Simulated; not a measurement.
# black phosphorene 4 layers, AB: dipole of the cell against applied field, fitted and tested on a withheld row

System: black phosphorene 4 layers, AB, 16 P in the cell. Cell as run: a = 4.173, b = 3.299, c = 35.360 Å, angles 90.0, 90.0, 90.0°, 16 atoms. From the study “4-layer black phosphorene (AB) in a perpendicular field”.

Method: plane-wave DFT, LDA, built-in PAW; response to a field along the normal, atoms held. There is no gap over 0.03 eV, with or without the field.

Computed values, one withheld:

```
applied field (V/Å)  dipole of the cell (e·Å)
               -0.3                    -0.446
               -0.1                         ?
                  0                     0.000
                0.1                     0.149
                0.5                     0.745
```

What dipole of the cell should the row at applied field = -0.1 V/Å hold? Fit a suitable law to the other rows.

**Law.** In a weak field the induced dipole is proportional to the field, so the points should lie on a straight line whose intercept is the permanent dipole. In symbols, p = c0 + c1 F, with dipole of the cell in e·Å.

**Fit.** Least squares on 4 rows: the means are 0.075 for F and 0.112 for the value; the sums about the means are Sxx = 0.3275 and Sxy = 0.4876. So c1 = Sxy/Sxx = 1.48885 and c0 = 0.112 − c1 × 0.075 = 3.3588e-4.

```
applied field (V/Å)  computed      fit  computed − fit
               -0.3    -0.446  -0.4463          0.0003
                  0     0.000   0.0003         -0.0003
                0.1     0.149   0.1492         -0.0002
                0.5     0.745   0.7448          0.0002
```

The slope, 1.49 e Å²/V, is the response of the cell; times 14.40 eV Å it is a polarisability volume α of 21.4 Å³. Over the cell's area of 13.77 Å², 4πα/A = 19.6 Å, which in a slab model is d (1 − 1/ε).

**Prediction.** At applied field = -0.1 V/Å the law predicts -0.1485 e·Å. The computed value is -0.149 e·Å, within one unit of its last digit of the prediction. The row lies between fitted rows, so this is an interpolation. The miss is of the size of the rounding of the printed values.

Measured cost of this study's runs, whether or not they are used above (LDA, P, 16 atoms, k-mesh 10×14×1, cutoff 420 eV), all on 4 threads of Arm Neoverse V1, shared host:

| run | runs | wall time |
| --- | --- | --- |
| SCF, bands and DOS | 2 | 2.6 min each |
| SCF and bands | 3 | 1.9 to 2 min each |

[Logs are printed without paths, hosts, clocks, repeated set-up lines and the standing remarks that a program may print on its own settings, such as how far it seeks lower states.]

[Hosts, paths, dates, database ids (printed as entryN), source tags and the programs' standing remarks are cut or masked in the printed files.]

[Maps of the electrostatic potential energy from the program leave out the sawtooth potential of an applied field or a dipole correction, so their vacuum need not be flat; planar profiles and work functions include it.]
